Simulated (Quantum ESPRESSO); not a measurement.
# Work-function anisotropy of Pt, part 3 of 6

Wanted: work functions of Pt face by face, under two functionals.

Quantum ESPRESSO 7.5; plane-wave DFT, PBE, PseudoDojo norm-conserving pseudopotentials.

So far. Step 2 (Relaxation with pw.x of (111), PBE): The relaxation lowers the energy by 9 meV an atom. On the free atoms the largest force ends at 0.019 eV/Å. Step 6 (Electrostatic potential of (111)): On (111) the work function under LDA lies +0.39 eV from PBE's.

## 7. Relaxing the ions of (100), PBE

Level of this step: plane-wave DFT, PBE, GBRV ultrasoft pseudopotentials (Quantum ESPRESSO 7.5).

The input, 100.relax.in:

```
&control
  prefix = '100.relax'
  outdir = './out'
  pseudo_dir = './pseudo'
  nstep = 40
  forc_conv_thr = 0.001
  calculation = 'relax'
/
&system
  ibrav = 0
  nat = 5
  ntyp = 1
  ecutwfc = 40
  ecutrho = 200
  occupations = 'smearing'
  smearing = 'mv'
  degauss = 0.02
/
&electrons
  conv_thr = 1e-07
  mixing_beta = 0.4
  electron_maxstep = 120
  mixing_mode = 'local-TF'
/
&ions
/
ATOMIC_SPECIES
  Pt  195.0840  pt_pbe_v1.4.uspp.F.UPF
CELL_PARAMETERS angstrom
  2.77185858225127 0.00000000000000 0.00000000000000
  0.00000000000000 2.77185858225127 0.00000000000000
  0.00000000000000 0.00000000000000 23.84000000000000
ATOMIC_POSITIONS crystal
  Pt  0.000000000000 0.000000000000 0.335570469799
  Pt  0.500000000000 0.500000000000 0.417785234899
  Pt  0.000000000000 0.000000000000 0.500000000000 0 0 0
  Pt  0.500000000000 0.500000000000 0.582214765101
  Pt  0.000000000000 0.000000000000 0.664429530201
K_POINTS automatic
  12 12 1 0 0 0
```

Launch:

```bash
$ OMP_NUM_THREADS=1 mpirun -n 4 pw.x -nk 4 -in 100.relax.in > 100.relax.out
```

Log:

```text
[banner, memory and clock lines left out]
Program PWSCF v.7.5 starts
[citation notice left out]

[...]
Message from routine setup:
[...]
bravais-lattice index     =            0
     lattice parameter (alat)  =       5.2381  a.u.
     unit-cell volume          =    1236.0755 (a.u.)^3
     number of atoms/cell      =            5
     number of atomic types    =            1
     number of electrons       =        80.00
     number of Kohn-Sham states=           48
     kinetic-energy cutoff     =      40.0000  Ry
     charge density cutoff     =     200.0000  Ry
     scf convergence threshold =      1.0E-07
     mixing beta               =       0.4000
     number of iterations used =            8  local-TF  mixing
     energy convergence thresh.=      1.0E-04
     force convergence thresh. =      1.0E-03
     Exchange-correlation=  SLA  PW   PBX  PBC
                           (   1   4   3   4   0   0   0)
     nstep                     =           40

[...]
PseudoPot. # 1 for Pt read from file:
     ./pseudo/pt_pbe_v1.4.uspp.F.UPF
     Pseudo is Ultrasoft + core correction, Zval = 16.0
     Generated by new atomic code, or converted to UPF format
     Using radial grid of  985 points,  6 beta functions with:
                l(1) =   0
                l(2) =   0
                l(3) =   1
                l(4) =   1
                l(5) =   2
                l(6) =   2
     Q(r) pseudized with  8 coefficients,  rinner =    1.300   1.300   1.300
                                                       1.300   1.300

     atomic species   valence    mass     pseudopotential
     Pt               16.00   195.08400     Pt( 1.00)

     16 Sym. Ops., with inversion, found

[...]
number of k points=    28  Marzari-Vanderbilt smearing, width (Ry)=  0.0200
[...]
Dense  grid:    59119 G-vectors     FFT dimensions: (  24,  24, 216)

     Smooth grid:    42353 G-vectors     FFT dimensions: (  24,  24, 192)

     Initial potential from superposition of free atoms

     starting charge      77.4999, renormalised to      80.0000

     negative rho (up, down):  9.662E-01 0.000E+00
     Starting wfcs are   60 randomized atomic wfcs

     per-process dynamical memory:    68.7 Mb

     Self-consistent Calculation

     iteration #  1     ecut=    40.00 Ry     beta= 0.40
     Davidson diagonalization with overlap
     ethr =  1.00E-02,  avg # of iterations =  5.9

     negative rho (up, down):  9.141E-01 0.000E+00

     total energy              =   -1053.48884239 Ry
     estimated scf accuracy    <      13.90597652 Ry

     iteration #  2     ecut=    40.00 Ry     beta= 0.40
[...]
negative rho (up, down):  8.909E-01 0.000E+00

[...]
total energy              =   -1053.25248165 Ry
     estimated scf accuracy    <       1.91441180 Ry

     iteration #  3     ecut=    40.00 Ry     beta= 0.40
[...]
negative rho (up, down):  8.917E-01 0.000E+00

[...]
total energy              =   -1053.30769311 Ry
     estimated scf accuracy    <       0.21179645 Ry

     iteration #  4     ecut=    40.00 Ry     beta= 0.40
[...]
negative rho (up, down):  9.043E-01 0.000E+00

[...]
total energy              =   -1053.34414011 Ry
     estimated scf accuracy    <       0.00708683 Ry

     iteration #  5     ecut=    40.00 Ry     beta= 0.40
[...]
negative rho (up, down):  9.163E-01 0.000E+00

[...]
total energy              =   -1053.34440780 Ry
     estimated scf accuracy    <       0.00187395 Ry

     iteration #  6     ecut=    40.00 Ry     beta= 0.40
[...]
negative rho (up, down):  9.166E-01 0.000E+00

[...]
total energy              =   -1053.34431240 Ry
     estimated scf accuracy    <       0.00131066 Ry

[...]
iteration # 12     ecut=    40.00 Ry     beta= 0.40
[...]
negative rho (up, down):  9.006E-01 0.000E+00

[...]
total energy              =   -1053.34333335 Ry
     estimated scf accuracy    <       0.00000574 Ry

     iteration # 13     ecut=    40.00 Ry     beta= 0.40
[...]
negative rho (up, down):  9.004E-01 0.000E+00

[...]
total energy              =   -1053.34333429 Ry
     estimated scf accuracy    <       0.00000029 Ry

     iteration # 14     ecut=    40.00 Ry     beta= 0.40
[...]
negative rho (up, down):  9.004E-01 0.000E+00

[...]
total energy              =   -1053.34333435 Ry
     estimated scf accuracy    <       0.00000011 Ry

     iteration # 15     ecut=    40.00 Ry     beta= 0.40
[...]
negative rho (up, down):  9.004E-01 0.000E+00

[...]
End of self-consistent calculation

          k = 0.0000 0.0000 0.0000 (  5347 PWs)   bands (ev):

   -47.1364 -46.9431 -46.9033 -46.9033 -46.8147 -46.7664 -46.7664 -46.7371
   -46.7371 -46.1100 -46.1100 -46.1100 -46.1100 -46.0338 -46.0331  -3.8395
    -2.4773  -1.1899  -0.5881  -0.5268  -0.3162   0.1431   0.9382   1.7248
     2.0613   2.3679   2.3679   3.2349   3.2349   3.2785   3.6781   4.1896
     4.3659   4.3660   4.3660   4.3981   4.8846   5.3887   5.5515   5.5515
     5.9526   6.0445   6.2258   6.2258   6.5938   7.8078  10.8632  11.3946

          k = 0.0000 0.0833 0.0000 (  5311 PWs)   bands (ev):

   -47.1316 -46.9648 -46.9002 -46.8959 -46.8297 -46.7703 -46.7648 -46.7555
   -46.7372 -46.1263 -46.1263 -46.1089 -46.1088 -46.0322 -46.0318  -3.6599
    -2.3212  -1.0523  -0.4609  -0.4040  -0.1789   0.2506   1.0131   1.7514
     2.1529   2.3458   2.4093   2.8061   3.1863   3.3763   3.6897   3.9845
     4.1464   4.1879   4.3596   4.9567   4.9929   5.0249   5.0899   5.7569
     5.7811   5.7890   5.9371   6.2692   7.2350   8.6131  10.9998  11.5497

[...]
the Fermi energy is     5.9001 ev

!    total energy              =   -1053.34333435 Ry
     estimated scf accuracy    <       0.00000001 Ry
     smearing contrib. (-TS)   =       0.00001580 Ry
     internal energy E=F+TS    =   -1053.34335014 Ry

     The total energy is F=E-TS. E is the sum of the following terms:
     one-electron contribution =   -7857.39760467 Ry
     hartree contribution      =    3953.37357173 Ry
     xc contribution           =    -284.38407777 Ry
     ewald contribution        =    3135.06476057 Ry

     convergence has been achieved in  15 iterations

     negative rho (up, down):  9.004E-01 0.000E+00

     Forces acting on atoms (cartesian axes, Ry/au):

     atom    1 type  1   force =     0.00000000    0.00000000   -0.00451449
     atom    2 type  1   force =     0.00000000    0.00000000   -0.00908726
     atom    3 type  1   force =     0.00000000    0.00000000    0.00000000
     atom    4 type  1   force =     0.00000000    0.00000000    0.00908726
     atom    5 type  1   force =     0.00000000    0.00000000    0.00451449

     Total force =     0.014350     Total SCF correction =     0.000558

     BFGS Geometry Optimization
     Energy error            =      2.1E-04 Ry
     Gradient error          =      9.1E-03 Ry/Bohr

     number of scf cycles    =   1
     number of bfgs steps    =   0

     energy             new  =   -1053.3433343453 Ry

     new trust radius        =       0.0090872567 bohr
     new conv_thr            =       0.0000001000 Ry

ATOMIC_POSITIONS (crystal)
Pt               0.0000000000        0.0000000000        0.3354702614
Pt               0.5000000000        0.5000000000        0.4175835248
Pt               0.0000000000        0.0000000000        0.5000000000    0   0   0
Pt               0.5000000000        0.5000000000        0.5824164752
Pt               0.0000000000        0.0000000000        0.6645297386

[...]
NEW-OLD atomic charge density approx. for the potential

     negative rho (up, down):  9.024E-01 0.000E+00

     per-process dynamical memory:    73.6 Mb

[...]
!    total energy              =   -1053.34352581 Ry
[...]
Total force =     0.012548     Total SCF correction =     0.000645
[...]
number of bfgs steps    =   1
[...]
energy             new  =   -1053.3435258118 Ry
[...]
WARNING: bfgs curvature condition failed, Theta= 0.926
     new trust radius        =       0.0099959824 bohr
[...]
!    total energy              =   -1053.34372186 Ry
[...]
Total force =     0.010847     Total SCF correction =     0.000216
[...]
number of bfgs steps    =   2
[...]
energy             new  =   -1053.3437218637 Ry
[...]
new trust radius        =       0.0149939736 bohr
[...]
!    total energy              =   -1053.34398600 Ry
[...]
Total force =     0.009029     Total SCF correction =     0.000146
[...]
number of bfgs steps    =   3
[...]
energy             new  =   -1053.3439860027 Ry
[...]
new trust radius        =       0.0224909604 bohr
[...]
!    total energy              =   -1053.34429947 Ry
[...]
Total force =     0.007565     Total SCF correction =     0.000154
[...]
number of bfgs steps    =   4
[...]
energy             new  =   -1053.3442994728 Ry
[...]
new trust radius        =       0.0337364407 bohr
[...]
Self-consistent Calculation

     iteration #  1     ecut=    40.00 Ry     beta= 0.40
     Davidson diagonalization with overlap
     ethr =  1.00E-06,  avg # of iterations =  7.2

     negative rho (up, down):  9.086E-01 0.000E+00

     total energy              =   -1053.34246127 Ry
     estimated scf accuracy    <       0.09128520 Ry

[...]
iteration # 12     ecut=    40.00 Ry     beta= 0.40
[...]
negative rho (up, down):  9.084E-01 0.000E+00

[...]
End of self-consistent calculation

          k = 0.0000 0.0000 0.0000 (  5347 PWs)   bands (ev):

   -47.0566 -46.9088 -46.8295 -46.8295 -46.7728 -46.7322 -46.7322 -46.7023
   -46.7023 -46.1338 -46.1338 -46.1337 -46.1337 -46.0538 -46.0532  -3.6973
    -2.4537  -1.0963  -0.5590  -0.3849  -0.3011   0.1703   0.9359   1.7306
     2.0358   2.5109   2.5109   3.2246   3.2695   3.2695   3.6562   4.1531
     4.3189   4.3795   4.3795   4.5320   4.9189   5.3926   5.5662   5.5662
     5.9472   6.0326   6.2009   6.2009   6.5687   7.7414  10.8989  11.4249

          k = 0.0000 0.0833 0.0000 (  5311 PWs)   bands (ev):

   -47.0517 -46.9183 -46.8345 -46.8266 -46.7887 -46.7354 -46.7306 -46.7206
   -46.7023 -46.1500 -46.1500 -46.1326 -46.1326 -46.0522 -46.0518  -3.5180
    -2.2954  -0.9568  -0.4286  -0.2649  -0.1633   0.2795   1.0138   1.7753
     2.1290   2.4606   2.5536   2.8008   3.2368   3.3408   3.6691   4.0016
     4.1529   4.1785   4.4722   4.9195   5.0016   5.0481   5.1030   5.7399
     5.7806   5.7898   5.9263   6.2431   7.2097   8.5414  11.0349  11.5789

[...]
3.6758   3.8216   4.2484   4.6696   4.8923   5.2121   5.3524   5.5853
```

It took 14 min on 4 MPI ranks of AMD EPYC 7571, shared host; peak memory 0.62 GiB; 56 min of CPU time.

Relaxation path:

| step | energy less that of the first step (eV) | largest force (eV/Å) |
| --- | --- | --- |
| 1 | 0.0000 | 0.2336 |
| 2 | -0.0026 | 0.1858 |
| 3 | -0.0053 | 0.1411 |
| 4 | -0.0089 | 0.1448 |
| 5 | -0.0131 | 0.1375 |
| 6 | -0.0164 | 0.1069 |
| 7 | -0.0175 | 0.0805 |
| 8 | -0.0179 | 0.0550 |
| 9 | -0.0182 | 0.0155 |

The atoms that moved most (Å):

| atom | dx | dy | dz | length |
| --- | --- | --- | --- | --- |
| Pt1 | 0.000 | 0.000 | -0.062 | 0.062 |
| Pt5 | 0.000 | 0.000 | 0.062 | 0.062 |
| Pt2 | 0.000 | 0.000 | -0.051 | 0.051 |
| Pt4 | 0.000 | 0.000 | 0.051 | 0.051 |

Final coordinates:

```cif
data_structure
_symmetry_space_group_name_H-M 'P 1'
_symmetry_Int_Tables_number 1
_cell_length_a 2.7719
_cell_length_b 2.7719
_cell_length_c 23.8400
_cell_angle_alpha 90.000
_cell_angle_beta 90.000
_cell_angle_gamma 90.000
_cell_volume 183.17
loop_
_atom_site_label
_atom_site_type_symbol
_atom_site_fract_x
_atom_site_fract_y
_atom_site_fract_z
_atom_site_occupancy
Pt1 Pt 0.00000 0.00000 0.33295 1
Pt2 Pt 0.50000 0.50000 0.41565 1
Pt3 Pt 0.00000 0.00000 0.50000 1
Pt4 Pt 0.50000 0.50000 0.58435 1
Pt5 Pt 0.00000 0.00000 0.66705 1
```

The relaxation lowers the energy by 4 meV an atom. On the free atoms the largest force ends at 0.015 eV/Å.

Numbers from this step:

```
free energy  : -14331.4843 eV
Fermi energy : 5.883 eV
```

## 8. Self-consistent run of (100), PBE

Level of this step: plane-wave DFT, PBE, PseudoDojo norm-conserving pseudopotentials (Quantum ESPRESSO 7.5).

The input, 100.pbe.in:

```
&control
  prefix = '100.pbe'
  outdir = './out'
  pseudo_dir = './pseudo'
  calculation = 'scf'
  tprnfor = .true.
/
&system
  ibrav = 0
  nat = 5
  ntyp = 1
  ecutwfc = 76
  ecutrho = 304
  occupations = 'smearing'
  smearing = 'mv'
  degauss = 0.02
/
&electrons
  conv_thr = 1e-07
  mixing_beta = 0.4
  electron_maxstep = 120
  mixing_mode = 'local-TF'
/
ATOMIC_SPECIES
  Pt  195.0840  Pt.dojo-sr-pbe-0.4.1-standard.upf
CELL_PARAMETERS angstrom
  2.77185858225127 0.00000000000000 0.00000000000000
  0.00000000000000 2.77185858225127 0.00000000000000
  0.00000000000000 0.00000000000000 23.84000000000000
ATOMIC_POSITIONS crystal
  Pt  0.000000000000 0.000000000000 0.332951485800
  Pt  0.500000000000 0.500000000000 0.415649832700
  Pt  0.000000000000 0.000000000000 0.500000000000
  Pt  0.500000000000 0.500000000000 0.584350167300
  Pt  0.000000000000 0.000000000000 0.667048514200
K_POINTS automatic
  12 12 1 0 0 0
```

Launch:

```bash
$ OMP_NUM_THREADS=1 mpirun -n 4 pw.x -nk 4 -in 100.pbe.in > 100.pbe.out
```

Log:

```text
[banner, memory and clock lines left out]
Program PWSCF v.7.5 starts
[citation notice left out]

[...]
Message from routine setup:
[...]
bravais-lattice index     =            0
     lattice parameter (alat)  =       5.2381  a.u.
     unit-cell volume          =    1236.0755 (a.u.)^3
     number of atoms/cell      =            5
     number of atomic types    =            1
     number of electrons       =        90.00
     number of Kohn-Sham states=           54
     kinetic-energy cutoff     =      76.0000  Ry
     charge density cutoff     =     304.0000  Ry
     scf convergence threshold =      1.0E-07
     mixing beta               =       0.4000
     number of iterations used =            8  local-TF  mixing
     Exchange-correlation= PBE
                           (   1   4   3   4   0   0   0)

[...]
PseudoPot. # 1 for Pt read from file:
     ./pseudo/Pt.dojo-sr-pbe-0.4.1-standard.upf
     Pseudo is Norm-conserving + core correction, Zval = 18.0
     Generated using ONCVPSP code by D. R. Hamann
     Using radial grid of 1374 points,  8 beta functions with:
                l(1) =   0
                l(2) =   0
                l(3) =   1
                l(4) =   1
                l(5) =   2
                l(6) =   2
                l(7) =   3
                l(8) =   3

     atomic species   valence    mass     pseudopotential
     Pt               18.00   195.08400     Pt( 1.00)

     16 Sym. Ops., with inversion, found

[...]
number of k points=    28  Marzari-Vanderbilt smearing, width (Ry)=  0.0200
[...]
Dense  grid:   110867 G-vectors     FFT dimensions: (  30,  30, 256)

     Initial potential from superposition of free atoms

     starting charge      89.9992, renormalised to      90.0000

     negative rho (up, down):  7.409E-05 0.000E+00
     Starting wfcs are   50 randomized atomic wfcs +    4 random wfcs

     per-process dynamical memory:   174.3 Mb

     Self-consistent Calculation

     iteration #  1     ecut=    76.00 Ry     beta= 0.40
     Davidson diagonalization with overlap
     ethr =  1.00E-02,  avg # of iterations =  6.4

     Threshold (ethr) on eigenvalues was too large:
     Diagonalizing with lowered threshold

     Davidson diagonalization with overlap
     ethr =  8.40E-04,  avg # of iterations =  1.1

     negative rho (up, down):  1.897E-03 0.000E+00

     total energy              =   -1305.80755861 Ry
     estimated scf accuracy    <       0.77032810 Ry

     iteration #  2     ecut=    76.00 Ry     beta= 0.40
[...]
negative rho (up, down):  3.359E-03 0.000E+00

[...]
total energy              =   -1305.79646841 Ry
     estimated scf accuracy    <       0.13513941 Ry

     iteration #  3     ecut=    76.00 Ry     beta= 0.40
[...]
negative rho (up, down):  4.138E-03 0.000E+00

[...]
total energy              =   -1305.78826613 Ry
     estimated scf accuracy    <       0.03519196 Ry

     iteration #  4     ecut=    76.00 Ry     beta= 0.40
[...]
negative rho (up, down):  3.499E-03 0.000E+00

[...]
total energy              =   -1305.79335716 Ry
     estimated scf accuracy    <       0.00184625 Ry

     iteration #  5     ecut=    76.00 Ry     beta= 0.40
[...]
negative rho (up, down):  2.733E-03 0.000E+00

[...]
total energy              =   -1305.79340602 Ry
     estimated scf accuracy    <       0.00018066 Ry

     iteration #  6     ecut=    76.00 Ry     beta= 0.40
[...]
negative rho (up, down):  2.435E-03 0.000E+00

[...]
total energy              =   -1305.79342213 Ry
     estimated scf accuracy    <       0.00002958 Ry

[...]
iteration #  9     ecut=    76.00 Ry     beta= 0.40
[...]
negative rho (up, down):  4.101E-06 0.000E+00

[...]
total energy              =   -1305.79337553 Ry
     estimated scf accuracy    <       0.00000601 Ry

     iteration # 10     ecut=    76.00 Ry     beta= 0.40
[...]
negative rho (up, down):  1.429E-07 0.000E+00

[...]
total energy              =   -1305.79337606 Ry
     estimated scf accuracy    <       0.00000145 Ry

     iteration # 11     ecut=    76.00 Ry     beta= 0.40
[...]
total energy              =   -1305.79337610 Ry
     estimated scf accuracy    <       0.00000010 Ry

     iteration # 12     ecut=    76.00 Ry     beta= 0.40
[...]
End of self-consistent calculation

          k = 0.0000 0.0000 0.0000 ( 13845 PWs)   bands (ev):

   -92.3436 -92.2737 -92.2714 -91.6098 -91.6098 -46.6103 -46.4587 -46.3874
   -46.3874 -46.3290 -46.2843 -46.2843 -46.2573 -46.2573 -45.6914 -45.6914
   -45.6914 -45.6914 -45.6100 -45.6095  -3.2561  -2.0147  -0.6706  -0.1247
     0.0576   0.1321   0.6187   1.3662   2.1381   2.4357   2.9558   2.9558
     3.6315   3.7216   3.7216   4.0452   4.5410   4.7153   4.8171   4.8171
     4.9759   5.3678   5.8272   5.9825   5.9825   6.3682   6.4494   6.6071
     6.6071   6.9510   8.1137  11.7417  12.1210  12.8979

          k = 0.0000 0.0833 0.0000 ( 13847 PWs)   bands (ev):

   -92.3427 -92.2730 -92.2708 -91.6091 -91.6091 -46.6054 -46.4691 -46.3914
   -46.3846 -46.3432 -46.2891 -46.2828 -46.2756 -46.2572 -45.7078 -45.7078
   -45.6903 -45.6903 -45.6085 -45.6081  -3.0777  -1.8568  -0.5305   0.0063
     0.1772   0.2709   0.7274   1.4453   2.1875   2.5299   2.8986   2.9984
     3.2267   3.6895   3.7500   4.0987   4.3998   4.5415   4.6235   4.9169
     5.3337   5.4446   5.4807   5.5158   6.1445   6.1996   6.2084   6.3398
     6.6493   7.5952   8.9179  11.8756  12.2756  13.0184

[...]
the Fermi energy is     6.2977 ev

!    total energy              =   -1305.79337638 Ry
     estimated scf accuracy    <       0.00000001 Ry
     smearing contrib. (-TS)   =      -0.00019353 Ry
     internal energy E=F+TS    =   -1305.79318285 Ry

     The total energy is F=E-TS. E is the sum of the following terms:
     one-electron contribution =   -9856.20765933 Ry
     hartree contribution      =    4934.20786695 Ry
     xc contribution           =    -237.53947348 Ry
     ewald contribution        =    3853.74608301 Ry

     convergence has been achieved in  12 iterations

     Forces acting on atoms (cartesian axes, Ry/au):

     atom    1 type  1   force =     0.00000000    0.00000000    0.00004683
     atom    2 type  1   force =     0.00000000    0.00000000    0.00039323
     atom    3 type  1   force =     0.00000000    0.00000000    0.00000000
     atom    4 type  1   force =     0.00000000    0.00000000   -0.00039323
     atom    5 type  1   force =     0.00000000    0.00000000   -0.00004683

     Total force =     0.000560     Total SCF correction =     0.000977
     SCF correction compared to forces is large: reduce conv_thr to get better values

[...]
```

Run time: 5.5 min. Hardware: 4 MPI ranks; peak memory 1.1 GiB.

Read from the output:

```
free energy  : -17766.2240 eV
Fermi energy : 6.298 eV
```

(Part 3 of 6 ends here.)

[Logs are printed without paths, hosts, clocks, repeated set-up lines and the standing remarks that a program may print on its own settings, such as how far it seeks lower states.]

[Hosts, paths, dates, database ids (printed as entryN), source tags and the programs' standing remarks are cut or masked in the printed files.]

[Maps of the electrostatic potential energy from the unnamed code leave out the sawtooth potential of an applied field or a dipole correction, so their vacuum need not be flat; planar profiles and work functions include it.]
